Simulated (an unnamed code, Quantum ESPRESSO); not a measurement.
# Fe(100), 5 layers against a metal electrode, part 6 of 9

How does the Fermi level of Fe(100), 5 layers move as charge is added against a counter-electrode?

Quantum ESPRESSO 7.5; plane-wave DFT, PBE, GBRV ultrasoft pseudopotentials; geometry by the unnamed code with PAW datasets.

So far. Step 8 (Ground state: charge 0.0494 e): The electrode's potential over the Fermi level goes from 5.722 to 7.652 eV, the far face's from 3.860 to 3.868 eV. Step 8 (Ground state: charge 0.0494 e): Gauss's law asks for a slope of 180.95 q/A = 1.085 eV/Å in the gap; the run gives 1.089.

**10. SCF with pw.x: constant Fermi level -4.0 eV**

GC-SCF turns the question round: the Fermi level is set (gcscf_mu, against the electrode) and the charge is found.

Input file mu0.in:

```
&control
  prefix = 'mu0'
  outdir = './out'
  pseudo_dir = './pseudo'
  calculation = 'scf'
  tprnfor = .true.
/
&system
  ibrav = 0
  nat = 5
  ntyp = 1
  ecutwfc = 40
  ecutrho = 200
  occupations = 'smearing'
  smearing = 'mv'
  degauss = 0.02
  assume_isolated = 'esm'
  esm_bc = 'bc3'
  lgcscf = .true.
  gcscf_mu = -4.0
  nspin = 2
  starting_magnetization(1) = 0.42
  gcscf_conv_thr = 0.001
/
&electrons
  conv_thr = 1e-09
  mixing_beta = 0.2
  electron_maxstep = 160
  mixing_mode = 'TF'
  diagonalization = 'rmm-davidson'
  diago_rmm_conv = .false.
  diago_full_acc = .true.
/
ATOMIC_SPECIES
  Fe  55.8450  fe_pbe_v1.5.uspp.F.UPF
CELL_PARAMETERS angstrom
  2.87000000000000 0.00000000000000 0.00000000000000
  0.00000000000000 2.87000000000000 0.00000000000000
  0.00000000000000 0.00000000000000 20.74000000000000
ATOMIC_POSITIONS crystal
  Fe  0.000000000000 0.000000000000 -0.015867203850
  Fe  0.500000000000 0.500000000000 0.053322767150
  Fe  0.000000000000 0.000000000000 0.122512738250
  Fe  0.500000000000 0.500000000000 0.191857729732
  Fe  -0.000000000000 0.000000000000 0.256947242423
K_POINTS automatic
  8 8 1 0 0 0
```

On the command line:

```bash
> OMP_NUM_THREADS=1 mpirun -n 4 pw.x -nk 4 -in mu0.in > mu0.out
```

The log of the run:

```text
[banner, memory and clock lines left out]
Program PWSCF v.7.5 starts
[citation notice left out]

[...]
Message from routine iosys:
[...]
Message from routine setup:
[...]
bravais-lattice index     =            0
     lattice parameter (alat)  =       5.4235  a.u.
     unit-cell volume          =    1152.8403 (a.u.)^3
     number of atoms/cell      =            5
     number of atomic types    =            1
     number of electrons       =        80.00
     number of Kohn-Sham states=           48
     kinetic-energy cutoff     =      40.0000  Ry
     charge density cutoff     =     200.0000  Ry
     scf convergence threshold =      1.0E-09
     mixing beta               =       0.2000
     number of iterations used =            8  TF        mixing
     Exchange-correlation=  SLA  PW   PBX  PBC
                           (   1   4   3   4   0   0   0)

     Effective Screening Medium Method
     Boundary Conditions: Vacuum-Slab-Metal
     total charge in unit cell        =   0.0000
     grid points for fit at edges     =        4

     >>>>> Grand-Canonical SCF is activated <<<<<
     Initial Total Charge  =     0.000000 e
     Target Fermi Energy   =    -4.000000 eV
     Thr. of Fermi Energy  =     0.001000 eV
     Wave-shift of Kerker  =     0.400000 bohr^-1
     Wave-shift of Hartree =     1.500000 bohr^-1
     Mixing Rate of Fermi  =     0.050000

[...]
PseudoPot. # 1 for Fe read from file:
     ./pseudo/fe_pbe_v1.5.uspp.F.UPF
     Pseudo is Ultrasoft + core correction, Zval = 16.0
     Generated by new atomic code, or converted to UPF format
     Using radial grid of  861 points,  6 beta functions with:
                l(1) =   0
                l(2) =   0
                l(3) =   1
                l(4) =   1
                l(5) =   2
                l(6) =   2
     Q(r) pseudized with  8 coefficients,  rinner =    1.000   1.000   1.000
                                                       1.000   1.000

     atomic species   valence    mass     pseudopotential
     Fe               16.00    55.84500     Fe( 1.00)

     Starting magnetic structure
     atomic species   magnetization
     Fe              0.420

      8 Sym. Ops. (no inversion) found

[...]
number of k points=    15  Marzari-Vanderbilt smearing, width (Ry)=  0.0200
[...]
Dense  grid:    55129 G-vectors     FFT dimensions: (  25,  25, 180)

     Smooth grid:    39449 G-vectors     FFT dimensions: (  24,  24, 160)

     Check: negative core charge=   -0.000033
     Generating pointlists ...
     new r_m :   0.3503 (alat units)  1.9000 (a.u.) for type    1

     Initial potential from superposition of free atoms

     starting charge      75.0000, renormalised to      80.0000

     negative rho (up, down):  3.302E-04 1.349E-04
     Starting wfcs are   65 randomized atomic wfcs

     Self-consistent Calculation

     iteration #  1     ecut=    40.00 Ry     beta= 0.20
     Davidson diagonalization with overlap
     ethr =  1.00E-05,  avg # of iterations = 80.5

     negative rho (up, down):  2.615E-02 0.000E+00

     total energy              =   -1250.68115453 Ry
     estimated scf accuracy    <       9.92390717 Ry

     total charge of GC-SCF    =       0.01218893 e
     the Fermi energy          =       0.45552471 eV
                        (error :       4.45552471 eV)

     total magnetization       =    16.00 Bohr mag/cell
     absolute magnetization    =    16.72 Bohr mag/cell

     iteration #  2     ecut=    40.00 Ry     beta= 0.20
[...]
negative rho (up, down):  2.048E-02 0.000E+00

[...]
total energy              =   -1250.74421205 Ry
     estimated scf accuracy    <       2.76619548 Ry

     total charge of GC-SCF    =       0.01427760 e
     the Fermi energy          =      -3.47169838 eV
                        (error :       0.52830162 eV)

     total magnetization       =    15.78 Bohr mag/cell
     absolute magnetization    =    16.34 Bohr mag/cell

     iteration #  3     ecut=    40.00 Ry     beta= 0.20
     RMM-DIIS diagonalization
[...]
negative rho (up, down):  1.780E-02 0.000E+00

[...]
total energy              =   -1251.24242898 Ry
     estimated scf accuracy    <       0.78864405 Ry

     total charge of GC-SCF    =       0.01189995 e
     the Fermi energy          =      -5.07580269 eV
                        (error :       1.07580269 eV)

     total magnetization       =    15.00 Bohr mag/cell
     absolute magnetization    =    15.50 Bohr mag/cell

     iteration #  4     ecut=    40.00 Ry     beta= 0.20
     RMM-DIIS diagonalization
[...]
negative rho (up, down):  7.196E-03 2.604E-07

[...]
total energy              =   -1251.43139955 Ry
     estimated scf accuracy    <       0.41742604 Ry

     total charge of GC-SCF    =       0.00292585 e
     the Fermi energy          =      -5.11991046 eV
                        (error :       1.11991046 eV)

     total magnetization       =    15.04 Bohr mag/cell
     absolute magnetization    =    15.58 Bohr mag/cell

     iteration #  5     ecut=    40.00 Ry     beta= 0.20
[...]
negative rho (up, down):  6.125E-04 7.233E-04

[...]
total energy              =   -1251.50364302 Ry
     estimated scf accuracy    <       0.20684633 Ry

     total charge of GC-SCF    =      -0.00319687 e
     the Fermi energy          =      -3.93754730 eV
                        (error :       0.06245270 eV)

     total magnetization       =    14.34 Bohr mag/cell
     absolute magnetization    =    15.02 Bohr mag/cell

     iteration #  6     ecut=    40.00 Ry     beta= 0.20
     RMM-DIIS diagonalization
[...]
negative rho (up, down):  3.810E-04 9.173E-04

[...]
total energy              =   -1251.53914818 Ry
     estimated scf accuracy    <       0.05760539 Ry

     total charge of GC-SCF    =      -0.00119214 e
     the Fermi energy          =      -3.47286092 eV
                        (error :       0.52713908 eV)

     total magnetization       =    13.77 Bohr mag/cell
     absolute magnetization    =    14.47 Bohr mag/cell

[...]
iteration # 35     ecut=    40.00 Ry     beta= 0.20
[...]
negative rho (up, down):  2.941E-04 6.646E-04

[...]
total energy              =   -1251.55094609 Ry
     estimated scf accuracy    <          3.8E-09 Ry

     total charge of GC-SCF    =       0.00175635 e
     the Fermi energy          =      -3.99977640 eV
                        (error :       0.00022360 eV)

     total magnetization       =    13.61 Bohr mag/cell
     absolute magnetization    =    14.23 Bohr mag/cell

     iteration # 36     ecut=    40.00 Ry     beta= 0.20
     RMM-DIIS diagonalization
[...]
negative rho (up, down):  3.004E-04 6.723E-04

[...]
total energy              =   -1251.55085946 Ry
     estimated scf accuracy    <          1.7E-09 Ry

     total charge of GC-SCF    =       0.00176190 e
     the Fermi energy          =      -3.99985797 eV
                        (error :       0.00014203 eV)

     total magnetization       =    13.61 Bohr mag/cell
     absolute magnetization    =    14.23 Bohr mag/cell

     iteration # 37     ecut=    40.00 Ry     beta= 0.20
     RMM-DIIS diagonalization
[...]
negative rho (up, down):  3.056E-04 6.786E-04

[...]
total energy              =   -1251.55081945 Ry
     estimated scf accuracy    <          1.2E-09 Ry

     total charge of GC-SCF    =       0.00176713 e
     the Fermi energy          =      -3.99991601 eV
                        (error :       0.00008399 eV)

     total magnetization       =    13.61 Bohr mag/cell
     absolute magnetization    =    14.23 Bohr mag/cell

     iteration # 38     ecut=    40.00 Ry     beta= 0.20
     RMM-DIIS diagonalization
[...]
negative rho (up, down):  3.314E-04 7.050E-04

     Magnetic moment per site  (integrated on atomic sphere of radius R)
     atom   1 (R=0.350)  charge= 14.1627  magn=  3.0001
     atom   2 (R=0.350)  charge= 14.3216  magn=  2.4779
     atom   3 (R=0.350)  charge= 14.3105  magn=  2.6190
     atom   4 (R=0.350)  charge= 14.3519  magn=  2.4199
     atom   5 (R=0.350)  charge= 14.1928  magn=  2.9746

[...]
End of self-consistent calculation

 ------ SPIN UP ------------

          k = 0.0000 0.0000 0.0000 (  4959 PWs)   bands (ev):

   -92.8997 -92.8510 -92.2968 -92.1228 -92.0566 -59.0631 -59.0496 -58.8543
   -58.8543 -58.7947 -58.7947 -58.3703 -58.3330 -58.3330 -58.1399 -58.1399
   -58.1189 -58.0707 -58.0707 -58.0323 -11.9509 -10.4790  -8.7604  -8.6729
    -8.6057  -8.2725  -8.1736  -7.2818  -6.6435  -6.6435  -6.6101  -6.6101
    -6.4832  -6.2986  -6.2986  -6.2364  -6.2115  -6.0866  -5.9689  -5.6678
    -5.4622  -5.4622  -5.4583  -4.9796  -4.8689  -4.5784  -4.5784  -4.3594

          k = 0.0000 0.1250 0.0000 (  4965 PWs)   bands (ev):

   -92.8990 -92.8502 -92.2950 -92.1230 -92.0568 -59.0631 -59.0501 -58.8626
   -58.8528 -58.8032 -58.7927 -58.3737 -58.3444 -58.3276 -58.1451 -58.1416
   -58.1173 -58.0749 -58.0731 -58.0299 -11.6480 -10.2182  -8.6205  -8.5675
    -8.4667  -8.2390  -8.0233  -7.2624  -6.8148  -6.7405  -6.7195  -6.7020
    -6.6093  -6.5569  -6.4456  -5.9946  -5.9783  -5.9525  -5.8996  -5.7051
    -5.4978  -5.4143  -5.1486  -5.0198  -5.0139  -4.7996  -4.4350  -4.3795

[...]
the Fermi energy is    -3.9999 ev

!    total energy              =   -1251.55087319 Ry
     estimated scf accuracy    <          8.0E-10 Ry

!    total charge of GC-SCF    =       0.00178648 e
     smearing contrib. (-TS)   =       0.00179212 Ry
     internal energy E=F+TS    =   -1251.55266531 Ry

     The total energy is F=E-TS. E is the sum of the following terms:
     one-electron contribution =  -69565.89515100 Ry
     hartree contribution      =   34765.46470195 Ry
     xc contribution           =    -146.03430688 Ry
     ewald contribution        =   33694.91261583 Ry
     pot.stat. contrib. (-muN) =      -0.00052522 Ry

     total magnetization       =    13.61 Bohr mag/cell
     absolute magnetization    =    14.23 Bohr mag/cell

     convergence has been achieved in  38 iterations

     negative rho (up, down):  3.314E-04 7.050E-04

     Forces acting on atoms (cartesian axes, Ry/au):

     atom    1 type  1   force =     0.00000000    0.00000000    0.01699622
     atom    2 type  1   force =     0.00000000    0.00000000   -0.01799897
     atom    3 type  1   force =     0.00000000    0.00000000   -0.00334780
     atom    4 type  1   force =     0.00000000    0.00000000    0.00303821
     atom    5 type  1   force =     0.00000000    0.00000000    0.00108541

     Total force =     0.025188     Total SCF correction =     0.000375

[...]
```

This step gave:

```
Fermi energy                                                   : -4.000 eV
magnetization                                                  : 13.61 μB
absolute magnetization                                         : 14.23 μB
charge found by GC-SCF                                         : 0.001786 e
site moments                                                   : 3.000, 2.478, 2.619, 2.420, 2.975 μB
vacuum line at the lower end of the cell, over the Fermi level : 3.863 eV
slope of the potential above                                   : 0.04163 eV/Å
vacuum line at the upper end of the cell, over the Fermi level : 4.001 eV
```

The potential energy, planar mean oscillates, so the rows of the table below give means over windows of 1.39 Å about each position, cut where the curve ends. Its maxima inside the range that stand out by 2 % of the span (Å: eV): 0.3: -5.72, 1.8: -5.53, 3.2: -5.53, 4.6: -7.13. Its minima: -0.3: -16.9, 1.1: -16.7, 2.5: -16.8, 4.0: -16.8, 5.3: -17.0.

Electrostatic potential energy of an electron; zero at the Fermi level. The potential energy, planar mean by z; means over each step:

| z (Å) | potential energy, planar mean (eV) |
| --- | --- |
| -9.67 | 3.86 |
| -8.28 | 3.86 |
| -6.89 | 3.86 |
| -5.50 | 3.86 |
| -4.11 | 3.85 |
| -2.72 | 3.68 |
| -1.33 | -0.786 |
| 0.06 | -11.2 |
| 1.45 | -11.2 |
| 2.84 | -11.2 |
| 4.23 | -11.9 |
| 5.62 | -9.61 |
| 7.01 | 2.98 |
| 8.40 | 3.89 |
| 9.79 | 3.97 |

Gauss's law asks for a slope of 180.95 q/A = 0.039 eV/Å in the gap; the run gives 0.042.

[end of part 6 of 9]

[Logs are printed without paths, hosts, clocks, repeated set-up lines and the standing remarks that a program may print on its own settings, such as how far it seeks lower states.]

[Hosts, paths, dates, database ids (printed as entryN), source tags and the programs' standing remarks are cut or masked in the printed files.]

[Maps of the electrostatic potential energy from the unnamed code leave out the sawtooth potential of an applied field or a dipole correction, so their vacuum need not be flat; planar profiles and work functions include it.]
